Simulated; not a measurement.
# Is LiMo in the B2 ordering a stable metal?

Question: is the lattice of LiMo in the B2 ordering stable, and if so, what are its coupling constant and resistivity?

Program: an electronic-structure code. Level of theory: DFT PBEsol, scalar-relativistic, plane waves, PAW. Results are calculated unless marked as measured.

The structure was built from a prototype and need not be the compound's stable phase.

## 1. The starting structure

Symmetry: Pm-3m, No. 221, cubic system. Conventional cell: a = 3.329 Å, b = 3.329 Å, c = 3.329 Å, α = 90.00°, β = 90.00°, γ = 90.00°. Nearest to Li lie 8 Mo at 2.88 Å. Nearest to Mo lie 8 Li at 2.88 Å. Farther neighbours are not listed.

As a file:

```cif
data_structure
_symmetry_space_group_name_H-M 'Pm-3m'
_symmetry_Int_Tables_number 221
_cell_length_a 3.3287
_cell_length_b 3.3287
_cell_length_c 3.3287
_cell_angle_alpha 90.000
_cell_angle_beta 90.000
_cell_angle_gamma 90.000
_cell_volume 36.88
loop_
_atom_site_label
_atom_site_type_symbol
_atom_site_symmetry_multiplicity
_atom_site_Wyckoff_symbol
_atom_site_fract_x
_atom_site_fract_y
_atom_site_fract_z
_atom_site_occupancy
Li1 Li 1 a 0.00000 0.00000 0.00000 1
Mo1 Mo 1 b 0.50000 0.50000 0.50000 1
```

## 2. Rough relaxation

The start is far from rest, so a relaxation with loose thresholds does the first part.

Contents of input.yaml:

```yaml
crystal:
  lattice:
    - [3.32868, 0.0, 0.0]
    - [0.0, 3.32868, 0.0]
    - [0.0, 0.0, 3.32868]
  atoms:
    - { symbol: Li, position: [0.0, 0.0, 0.0] }
    - { symbol: Mo, position: [0.5, 0.5, 0.5] }
kpoints:
  mp_grid: { grid: [6, 6, 6] }
hamiltonian:
  xc: pbesol
scf:
  occupations: { method: gaussian, width: 0.1 }
output:
  forces: true
  stress: true
  eigenvalues: true
relax:
  adjacent_minimum: "off"
  f_tol: 0.05
  max_steps: 80
  cell: { stress_tol: 0.5 }
```

Launch:

```console
$ dft run input.yaml --threads 4 --pin off --max-ram 8192MiB --backend cpu --events-out ev --progress --plain --runs-dir out
```

Numbers of over 12 decimals in the logs are rounded to 6 here.

The log of the run:

```text
The last accepted step is kept in <dir> (removed where the run ends without a failure and the disk answers)
Engine: dft, aarch64-unknown-linux-gnu
Pseudopotentials: kind: paw
Pseudopotential: Li, paw, valence charge 3, recommended cutoff 420 eV (normal), Li.paw
Pseudopotential: Mo, paw, valence charge 14, recommended cutoff 420 eV (normal), Mo.paw
Functional definition: PBEsol
  exchange = pbesol_x
  correlation = pbesol_c
Crystal: 2 atoms, lattice volume = 36.882 Å³
Basis set: ecut = 420 eV, 739 PW (Γ), exchange–correlation on 48×48×48 points (8 copies of the dense FFT grid, shifted against one another)
Bands: 13, of which v1, the nominal top of the filled ones, is band 9 counted from 1 (8 counted from 0)
Symmetry: 48 space group operations
Space group: Pm-3m (ITA 221), of the structure as read, at distance tolerance 3.3e-5 Å
k-points: 20 of 216
Non-local potential: Li, projectors of the file, l = 0: 3, l = 1: 2, l = 2: 1
Non-local potential: Mo, projectors of the file, l = 0: 3, l = 1: 2, l = 2: 2, l = 3: 1
PAW form: soft (Blöchl's): semilocal exchange-correlation on the pseudo side does not see the compensation charge
PAW frozen core: Mo, regenerated for the run's functional, and the local potential with it (the file was generated under x = pbe(κ = 0.804, μ = 0.219515), c = pbe(β = 0.066725))
PAW one-centre angular grid: Li, 110 points (default); XC on 64 Gauss nodes
PAW one-centre angular grid: Mo, 590 points (default); XC on 64 Gauss nodes
Initial density: superposition of atomic densities (neutral atoms: chi_scale 0, normalization atom), corrected by the library's trained network
Initial wavefunctions: pseudopotential atomic-orbital guess
Functional: x = pbesol(κ = 0.804, μ = 0.123457), c = pbesol(β = 0.046)
SCF iter   1: F=—  HF=-5097.629143 eV  |F-HF|=—  |Δ(HF+E_count)|=         —  Δρ=4.38e-3  dr2=8.05e-3  ethr=1.77e-3  ⟨swp⟩=4.9  Hψ=1325  notcnv=0
preconditioner: auto → none  [metal: Δε(μ)=0.058 eV  Ē_g=4.479 eV  σ=0.100 eV  W_gap=0.32  n_scr=6 (ndim 8)  ℏωp=16.2 eV  f_vac=0.000  D(μ)=2.61/eV (n_scr^D=26)  sad-step TF]
SCF iter   2: F=—  HF=-5097.628118 eV  |F-HF|=—  |Δ(HF+E_count)|=   1.02e-3  Δρ=2.50e-3  dr2=2.79e-3  ethr=4.74e-5  ⟨swp⟩=1.6  Hψ=448  notcnv=0
SCF iter   3: F=—  HF=-5097.627380 eV  |F-HF|=—  |Δ(HF+E_count)|=   7.38e-4  Δρ=1.75e-4  dr2=9.65e-6  ethr=1.64e-5  ⟨swp⟩=2.3  Hψ=340  notcnv=0
SCF iter   4: F=—  HF=-5097.627378 eV  |F-HF|=—  |Δ(HF+E_count)|=   2.85e-6  Δρ=2.89e-5  dr2=1.63e-7  ethr=5.68e-8  ⟨swp⟩=2.1  Hψ=354  notcnv=0
iter 5 did not close the SCF: its close was put off for the readings that it lacked (scf_convergence_deferred on its scf_iter line)
SCF iter   5: F=-5097.627378 eV  HF=-5097.627378 eV  |F-HF|=1.42e-8  |Δ(HF+E_count)|=   1.32e-9  Δρ=5.66e-6  dr2=1.82e-8  ethr=9.58e-10  ⟨swp⟩=2.0  Hψ=400  notcnv=0
SCF iter   6: F=-5097.627378 eV  HF=-5097.627378 eV  |F-HF|=3.33e-10  |Δ(HF+E_count)|=   3.51e-9  Δρ=9.24e-7  dr2=4.67e-10  ethr=1.07e-10  ⟨swp⟩=3.0  Hψ=892  notcnv=0
SCF 1 converged in 6 iterations: F = -5097.627378 eV  dr2 = 4.67e-10
  greatest PAW one-centre occupation: 1.000 electrons in one spin orbital (limit 2), on the Li atom at site 0 (counted from 0), in its partial waves of l = 0
relax step   1: F+E_penalty+E_count = -5097.62737763 eV  Δ(F+E_penalty+E_count) = +0.000e0 eV  max|allowed force component| = 2.449e-29 eV/Å  Δτ_max = 0.0000 Å  P = -20.645 GPa  Ω = 36.882 Å³  (6 SCF iters, dr2 threshold 1.00e-7 eV, accepted)
Crystal: 2 atoms, lattice volume = 31.747 Å³
Basis set: ecut = 420 eV, 619 PW (Γ), exchange–correlation on 48×48×48 points (8 copies of the dense FFT grid, shifted against one another)
Initial density: handed on by an earlier stage of this run
Initial wavefunctions: those handed on with the density
iter 1 solved again at ethr=6.86e-4 eV; its pass at ethr=3.10e-3 eV (dr2=1.17e-1 eV) is discarded
SCF iter   1: F=—  HF=-5098.270224 eV  |F-HF|=—  |Δ(HF+E_count)|=         —  Δρ=1.49e-2  dr2=1.18e-1  ethr=6.86e-4  ⟨swp⟩=1.0  Hψ=1708  notcnv=0
preconditioner: auto → none  [metal: Δε(μ)=0.083 eV  Ē_g=5.220 eV  σ=0.100 eV  W_gap=0.44  n_scr=6 (ndim 8)  ℏωp=17.4 eV  f_vac=0.000  D(μ)=2.24/eV (n_scr^D=26)]
SCF iter   2: F=—  HF=-5098.242954 eV  |F-HF|=—  |Δ(HF+E_count)|=   2.73e-2  Δρ=5.39e-3  dr2=1.31e-2  ethr=6.86e-4  ⟨swp⟩=2.2  Hψ=384  notcnv=0
SCF iter   3: F=—  HF=-5098.239802 eV  |F-HF|=—  |Δ(HF+E_count)|=   3.15e-3  Δρ=7.63e-4  dr2=1.55e-4  ethr=7.69e-5  ⟨swp⟩=1.9  Hψ=305  notcnv=0
SCF iter   4: F=—  HF=-5098.239785 eV  |F-HF|=—  |Δ(HF+E_count)|=   1.75e-5  Δρ=1.16e-4  dr2=1.07e-6  ethr=9.12e-7  ⟨swp⟩=2.1  Hψ=328  notcnv=0
iter 5 did not close the SCF: its close was put off for the readings that it lacked (scf_convergence_deferred on its scf_iter line)
SCF iter   5: F=-5098.239786 eV  HF=-5098.239786 eV  |F-HF|=4.21e-9  |Δ(HF+E_count)|=   1.10e-6  Δρ=5.37e-6  dr2=6.26e-9  ethr=6.27e-9  ⟨swp⟩=2.5  Hψ=435  notcnv=0
SCF iter   6: F=-5098.239786 eV  HF=-5098.239786 eV  |F-HF|=1.82e-12  |Δ(HF+E_count)|=   1.68e-9  Δρ=3.02e-7  dr2=9.68e-12  ethr=3.68e-11  ⟨swp⟩=2.0  Hψ=817  notcnv=0
SCF 2 converged in 6 iterations: F = -5098.239786 eV  dr2 = 9.68e-12
relax step   2: F+E_penalty+E_count = -5098.23978585 eV  Δ(F+E_penalty+E_count) = -6.124e-1 eV  max|allowed force component| = 2.112e-30 eV/Å  Δτ_max = 0.0000 Å  P = -16.655 GPa  Ω = 31.747 Å³  energy of the carried Pulay correction = +3.294e-4 eV  (6 SCF iters, dr2 threshold 2.00e-7 eV, accepted)
Crystal: 2 atoms, lattice volume = 27.080 Å³
Basis set: ecut = 420 eV, 515 PW (Γ), exchange–correlation on 48×48×48 points (8 copies of the dense FFT grid, shifted against one another)
iter 1 solved again at ethr=4.12e-4 eV; its pass at ethr=3.10e-3 eV (dr2=7.00e-2 eV) is discarded
SCF iter   1: F=—  HF=-5098.608337 eV  |F-HF|=—  |Δ(HF+E_count)|=         —  Δρ=1.34e-2  dr2=7.10e-2  ethr=4.12e-4  ⟨swp⟩=1.0  Hψ=1748  notcnv=0
preconditioner: auto → none  [metal: Δε(μ)=0.040 eV  Ē_g=6.104 eV  σ=0.100 eV  W_gap=0.21  n_scr=6 (ndim 8)  ℏωp=18.9 eV  f_vac=0.000  D(μ)=2.28/eV (n_scr^D=26)]
SCF iter   2: F=—  HF=-5098.593498 eV  |F-HF|=—  |Δ(HF+E_count)|=   1.48e-2  Δρ=7.35e-3  dr2=1.43e-2  ethr=4.12e-4  ⟨swp⟩=2.0  Hψ=420  notcnv=0
SCF iter   3: F=—  HF=-5098.589621 eV  |F-HF|=—  |Δ(HF+E_count)|=   3.88e-3  Δρ=2.52e-3  dr2=7.64e-4  ethr=8.42e-5  ⟨swp⟩=2.4  Hψ=420  notcnv=0
SCF iter   4: F=—  HF=-5098.589679 eV  |F-HF|=—  |Δ(HF+E_count)|=   5.83e-5  Δρ=3.15e-4  dr2=1.29e-5  ethr=4.50e-6  ⟨swp⟩=1.9  Hψ=394  notcnv=0
SCF iter   5: F=—  HF=-5098.589678 eV  |F-HF|=—  |Δ(HF+E_count)|=   9.25e-7  Δρ=4.25e-5  dr2=7.09e-7  ethr=7.60e-8  ⟨swp⟩=2.5  Hψ=372  notcnv=0
SCF iter   6: F=-5098.589678 eV  HF=-5098.589678 eV  |F-HF|=2.43e-9  |Δ(HF+E_count)|=   1.85e-7  Δρ=3.49e-6  dr2=3.68e-9  ethr=1.18e-9  ⟨swp⟩=5.5  Hψ=1167  notcnv=0
SCF 3 converged in 6 iterations: F = -5098.589678 eV  dr2 = 3.68e-9
relax step   3: F+E_penalty+E_count = -5098.58967773 eV  Δ(F+E_penalty+E_count) = -3.499e-1 eV  max|allowed force component| = 1.565e-30 eV/Å  Δτ_max = 0.0000 Å  P = -5.586 GPa  Ω = 27.080 Å³  energy of the carried Pulay correction = +6.750e-4 eV  (6 SCF iters, dr2 threshold 2.00e-7 eV, accepted)
[...]
relax step   4: F+E_penalty+E_count = -5098.61358183 eV  Δ(F+E_penalty+E_count) = -2.390e-2 eV  max|allowed force component| = 7.420e-30 eV/Å  Δτ_max = 0.0000 Å  P = +1.009 GPa  Ω = 25.518 Å³  energy of the carried Pulay correction = +8.021e-4 eV  (6 SCF iters, dr2 threshold 2.00e-7 eV, accepted)
[...]
relax step   5: F+E_penalty+E_count = -5098.61422973 eV  Δ(F+E_penalty+E_count) = -6.479e-4 eV  max|allowed force component| = 1.048e-30 eV/Å  Δτ_max = 0.0000 Å  P = +0.019 GPa  Ω = 25.727 Å³  energy of the carried Pulay correction = +7.847e-4 eV  (6 SCF iters, dr2 threshold 2.00e-7 eV, accepted)
Basis set: ecut = 420 eV, 485 PW (Γ), exchange–correlation on 40×40×40 points (8 copies of the dense FFT grid, shifted against one another)
Initial wavefunctions: pseudopotential atomic-orbital guess (no wavefunctions were taken with the density)
iter 1 solved again at ethr=1.60e-8 eV; its pass at ethr=3.10e-3 eV (dr2=2.71e-6 eV) is discarded
SCF iter   1: F=—  HF=-5098.613570 eV  |F-HF|=—  |Δ(HF+E_count)|=         —  Δρ=2.90e-4  dr2=2.39e-6  ethr=1.60e-8  ⟨swp⟩=3.0  Hψ=2104  notcnv=0
preconditioner: auto → none  [metal: Δε(μ)=0.047 eV  Ē_g=6.398 eV  σ=0.100 eV  W_gap=0.25  n_scr=6 (ndim 8)  ℏωp=19.4 eV  f_vac=0.000  D(μ)=2.40/eV (n_scr^D=26)]
SCF iter   2: F=—  HF=-5098.613590 eV  |F-HF|=—  |Δ(HF+E_count)|=   1.98e-5  Δρ=1.41e-4  dr2=5.16e-7  ethr=1.40e-8  ⟨swp⟩=2.0  Hψ=400  notcnv=0
SCF iter   3: F=—  HF=-5098.613589 eV  |F-HF|=—  |Δ(HF+E_count)|=   1.65e-6  Δρ=9.56e-6  dr2=6.96e-9  ethr=3.03e-9  ⟨swp⟩=3.0  Hψ=429  notcnv=0
iter 4 did not close the SCF: its close was put off for the readings that it lacked (scf_convergence_deferred on its scf_iter line)
SCF iter   4: F=-5098.613589 eV  HF=-5098.613589 eV  |F-HF|=8.00e-11  |Δ(HF+E_count)|=   3.87e-9  Δρ=2.07e-6  dr2=3.54e-10  ethr=4.09e-11  ⟨swp⟩=2.2  Hψ=400  notcnv=0
iter 5 did not close the SCF: its close was put off for the readings that it lacked (scf_convergence_deferred on its scf_iter line)
SCF iter   5: F=-5098.613589 eV  HF=-5098.613589 eV  |F-HF|=0.00e0  |Δ(HF+E_count)|=  1.44e-10  Δρ=4.98e-8  dr2=2.96e-13  ethr=2.08e-12  ⟨swp⟩=2.0  Hψ=304  notcnv=0
SCF iter   6: F=-5098.613589 eV  HF=-5098.613589 eV  |F-HF|=9.09e-13  |Δ(HF+E_count)|=    0.00e0  Δρ=8.70e-9  dr2=7.02e-15  ethr=1.00e-12  ⟨swp⟩=1.0  Hψ=600  notcnv=0
SCF 6 converged in 6 iterations: F = -5098.613589 eV  dr2 = 7.02e-15
relax step   6: F+E_penalty+E_count = -5098.61358856 eV  Δ(F+E_penalty+E_count) = +6.412e-4 eV  max|allowed force component| = 2.116e-30 eV/Å  Δτ_max = 0.0000 Å  P = +0.010 GPa  Ω = 25.727 Å³  stress off target by 1.00e-2 GPa  SCF on the basis re-selected at this cell (its energy is not comparable with the rows above)  (6 SCF iters)
basis re-selected at this cell: Δ(F+E_penalty+E_count) = +6.412e-4 eV, ΔP = -0.009 GPa vs the last step (what re-selecting the basis moved, of the pressure what is left beyond the Pulay correction that the steps carried, after the strain that the cell walked since its last selection, with what the two solves' SCF thresholds leave and, on support functions, any second-order correction that the steps lacked; it is no measure of the basis error at this ecutwfc). The dense FFT grid was sized anew with the basis: this SCF ran on 20×20×20 points, the steps before it on 24×24×24, so part of this shift can come from that change (see relax.cell in the input reference). [rest of the remark cut]
SCF converged after 6 iterations
Free energy (F): -5098.613589 eV
Harris-Foulkes:  -5098.613589 eV  (|F-HF|=9.09e-13)
Internal energy: -5098.601572 eV  (E = F + TS)
E sigma→0 (E₀):  -5098.607580 eV
Entropy (-TS):   -0.012016 eV (-6.008 meV/atom)
Fermi energy:    13.815824 eV
--- Per-component energies (eV) ---
  E_band       = -196.744208
  E_kinetic    = 463.786565
  E_local      = -1098.959895  (includes V_loc(G=0)·N_el)
  E_nonlocal   = 113.700257
  E_hartree    = 361.552532
  E_xc         = -192.191918
  E_vxc        = -241.169294  (∫ρ·V_xc dr)
  E_paw        = -3163.838514  (= ΣΔE_a)
  E_vpaw       = -157.206944  (= ΣTr[D̂ρ^β])
  E_aug_tail   = 0.000040  (compensation charges beyond the density's cutoff)
  E_ewald      = -1582.859939
  E_core_change = 0.209299  (= ΣΔE_core)
  E_smearing   = -0.012016  (= −TS)
  E_closure    = -0.000000  (closes the sum)
  Σ components = -5098.613589   (vs F -5098.613589, Δ=0.00e0)
--- Forces (eV/Å), atoms counted from 1 ---
  atom   1  Li    -0.00000000    -0.00000000     0.00000000
  atom   2  Mo     0.00000000     0.00000000    -0.00000000
  max |Σ_I F_I| component: 4.18e-30 eV/Å
--- Stress (GPa, compression-positive) ---
        0.010047       0.000000      -0.000000
        0.000000       0.010047      -0.000000
       -0.000000      -0.000000       0.010047
  P = ⅓ Tr σ = 0.0100 GPa (0.100 kbar)
--- Band table (eV; the first three rows and the last of 20) ---
  k-point 0: bands = [... 5 lower, 8.2216, 10.9862, 10.9862, 15.9319, 15.9319, 15.9319, 22.2384, 22.2384]
  k-point 1: bands = [... 5 lower, 8.6438, 11.1435, 11.4264, 15.1905, 15.1905, 15.9869, 21.1015, 23.4328]
  k-point 2: bands = [... 5 lower, 9.3085, 11.4853, 12.7766, 14.0985, 14.0985, 16.0994, 19.3991, 25.6672]
  k-point 19: bands = [... 5 lower, 10.3848, 10.3848, 10.3848, 17.6115, 17.6115, 21.1565, 21.1565, 21.1565]
--- Relaxed structure (5 steps of the walk, 5 accepted, 1 SCFs on fresh bases) ---
  F+E_penalty+E_count = -5098.61358856 eV   max|allowed force component| = 2.116e-30 eV/Å   (the final SCF, on the basis selected at the relaxed cell)
  cell:  # Å, volume = 25.7270 Å³
    - [2.952091, 0, 0]
    - [0, 2.952091, 0]
    - [0, 0, 2.952091]
  atoms:
    - { symbol: Li, position: [0, 0, 0] }
    - { symbol: Mo, position: [0.5, 0.5, 0.5] }
```

Run time: 1.9 s. Hardware: 4 threads of Arm Neoverse V1, shared host; peak memory 0.3 GiB; 5.3 s of CPU time.

Step by step:

```csv
step,energy less that of the first step (eV),largest force component (eV/Å),pressure (GPa),volume (Å³)
1,0.0000,0.0000,-20.65,36.88
2,-0.6124,0.0000,-16.65,31.75
3,-0.9623,0.0000,-5.59,27.08
4,-0.9862,0.0000,1.01,25.52
5,-0.9869,0.0000,0.02,25.73
6*,-0.9862,0.0000,0.01,25.73
```

Relaxation steps marked * repeat the geometry before them on a plane-wave basis chosen anew for their cell, so energy and pressure can jump there.

Forces are held to the 48 operations that the run works with; a distortion that breaks them can't arise in this run.

```csv
"conventional cell, symmetrised",before,after,change
a (Å),3.329,2.952,-11.3 %
b (Å),3.329,2.952,-11.3 %
c (Å),3.329,2.952,-11.3 %
volume (Å³/atom),18.44,12.86,-30.2 %
```

The relaxed structure:

```xyz
2
Lattice="2.9521 0.0000 0.0000 0.0000 2.9521 0.0000 0.0000 0.0000 2.9521" Properties=species:S:1:pos:R:3 pbc="T T T"
Li    0.0000    0.0000    0.0000
Mo    1.4760    1.4760    1.4760
```

This step gave:

```
pressure          : 0.01005 GPa
volume per atom   : 12.86 Å³
metallic on mesh  : yes
gap on the k-mesh : 0 eV
```

The largest force is now zero by symmetry and the largest stress component 0.010 GPa.

## 3. Relaxing cell and atoms

The structure is brought to rest under this functional.

input.yaml, the sections that differ from step 2:

```yaml
crystal:
  lattice:
    - [2.9520912081, 0.0, 0.0]
    - [0.0, 2.9520912081, 0.0]
    - [0.0, 0.0, 2.9520912081]
  atoms:
    - { symbol: Li, position: [0.0, 0.0, 0.0] }
    - { symbol: Mo, position: [0.5, 0.5, 0.5] }
kpoints:
  mp_grid: { grid: [10, 10, 10] }
relax:
  adjacent_minimum: "off"
  f_tol: 0.005
  max_steps: 80
  cell: { stress_tol: 0.05 }
# hamiltonian, scf, output: as in step 2
```

The log of the run:

```text
[the first part of the log is left out]
  E_xc         = -192.202918
  E_vxc        = -241.184248  (∫ρ·V_xc dr)
  E_paw        = -3163.856382  (= ΣΔE_a)
  E_vpaw       = -157.234676  (= ΣTr[D̂ρ^β])
  E_aug_tail   = 0.000041  (compensation charges beyond the density's cutoff)
  E_ewald      = -1582.859939
  E_core_change = 0.209299  (= ΣΔE_core)
  E_smearing   = -0.005088  (= −TS)
  E_closure    = 0.000000  (closes the sum)
  Σ components = -5098.610205   (vs F -5098.610205, Δ=0.00e0)
[...]
--- Stress (GPa, compression-positive) ---
        0.007333       0.000000       0.000000
        0.000000       0.007333       0.000000
        0.000000       0.000000       0.007333
  P = ⅓ Tr σ = 0.0073 GPa (0.073 kbar)
--- Band table (eV; the first three rows and the last of 56) ---
[...]
--- Relaxed structure (1 steps of the walk, 1 accepted, 1 SCFs on fresh bases) ---
[...]
cell:  # Å, volume = 25.7270 Å³
    - [2.9520912081, 0.0, 0.0]
    - [0.0, 2.9520912081, 0.0]
    - [0.0, 0.0, 2.9520912081]
  atoms:
    - { symbol: Li, position: [0.0, 0.0, 0.0] }
    - { symbol: Mo, position: [0.5, 0.5, 0.5] }
```

Wall time 1 s (4 threads); peak memory 0.3 GiB.

Little changed from the start: no atom moved by 0.005 Å and no cell edge by 0.1 %.

This step gave:

| Quantity | Value |
| --- | --- |
| pressure | 0.007333 GPa |

The largest force is now zero by symmetry and the largest stress component 0.0073 GPa, small enough for phonons.

[end of part 1 of 2]

[Logs are printed without paths, hosts, clocks, repeated set-up lines and the standing remarks that a program may print on its own settings, such as how far it seeks lower states.]

[Hosts, paths, dates, database ids (printed as entryN), source tags and the programs' standing remarks are cut or masked in the printed files.]
